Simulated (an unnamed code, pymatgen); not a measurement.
# What cell gives these lines?

The list is the powder pattern of one crystalline phase, taken with X-rays of λ = 0.3542 Å. Its formula is Cd3Cu.

Simulated with pymatgen: kinematic powder X-ray diffraction, neutral independent atoms without anomalous dispersion, Lorentz-polarisation factor of an unpolarised beam without monochromator; no thermal factor. Listed are all lines between 1° and 19°.

2θ in degrees (relative intensity): 5.221 (2.7), 6.029 (1.4), 8.531 (100), 10.006 (1.6), 10.453 (0.5), 12.075 (19), 13.163 (0.7), 13.507 (0.7), 14.803 (40), 15.706 (0.6), 17.109 (12), 17.899 (0.6), 18.155 (0.4)

**Task.** Index the lines, give the cell and say what the absences tell of the space group.

Take 1/d² = (2 sin θ/λ)² for each line. The values are whole multiples N of one number, 0.022045 Å⁻², so the metric is cubic with N = h² + k² + l².

| 2θ (°) | 1/d² (Å⁻²) | N | hkl | a = d√N (Å) |
| --- | --- | --- | --- | --- |
| 5.221 | 0.06614 | 3 | 111 | 6.7349 |
| 6.029 | 0.08818 | 4 | 200 | 6.7353 |
| 8.531 | 0.17638 | 8 | 220 | 6.7347 |
| 10.006 | 0.24248 | 11 | 311 | 6.7353 |
| 10.453 | 0.26457 | 12 | 222 | 6.7348 |
| 12.075 | 0.35271 | 16 | 400 | 6.7352 |
| 13.163 | 0.41885 | 19 | 331 | 6.7352 |
| 13.507 | 0.44092 | 20 | 420 | 6.7349 |
| 14.803 | 0.52910 | 24 | 422 | 6.7350 |
| 15.706 | 0.59521 | 27 | 511, 333 | 6.7352 |
| 17.109 | 0.70547 | 32 | 440 | 6.7350 |
| 17.899 | 0.77158 | 35 | 531 | 6.7351 |
| 18.155 | 0.79362 | 36 | 442, 600 | 6.7351 |

Cell: a = 6.735 Å; volume 305.5 Å³.

All indices obey h, k, l all odd or all even, so the lattice is face-centred (F). The space group sets no further condition on zones or rows. Absences alone leave F23, Fm-3, F432, F-43m and Fm-3m; intensities must choose among them.

In the model, 4 formula units of Cd3Cu fill the cell, 19.1 Å³ a site, density 8.71 g/cm³.

The structure behind the pattern is Cd3Cu in Fm-3m (no. 225):

```csv
site,atom,x,y,z
4b,Cd,1/2,0,0
8c,Cd,1/4,1/4,3/4
4a,Cu,0,0,0
```

The structure is made up (other elements in a known structure type) and was relaxed with DFT (PBE) in that symmetry; it need not be stable.

Measured cost of the runs behind these results (Cd3Cu), all on 4 threads of Intel Xeon Platinum 8259CL at 2.50GHz (Skylake/Cascade Lake), shared host:

| program | run | level | atoms | k-mesh | cutoff | wall time |
| --- | --- | --- | --- | --- | --- | --- |
| pymatgen | X-ray powder pattern | – | – | – | – | 1.8 s |
| unnamed code | cell relaxation | PBE, spin-polarised | 4 | 7×7×7 | 420 eV | 7.5 s |

[Logs are printed without paths, hosts, clocks, repeated set-up lines and the standing remarks that a program may print on its own settings, such as how far it seeks lower states.]

[A formula made up here can match a known compound.]
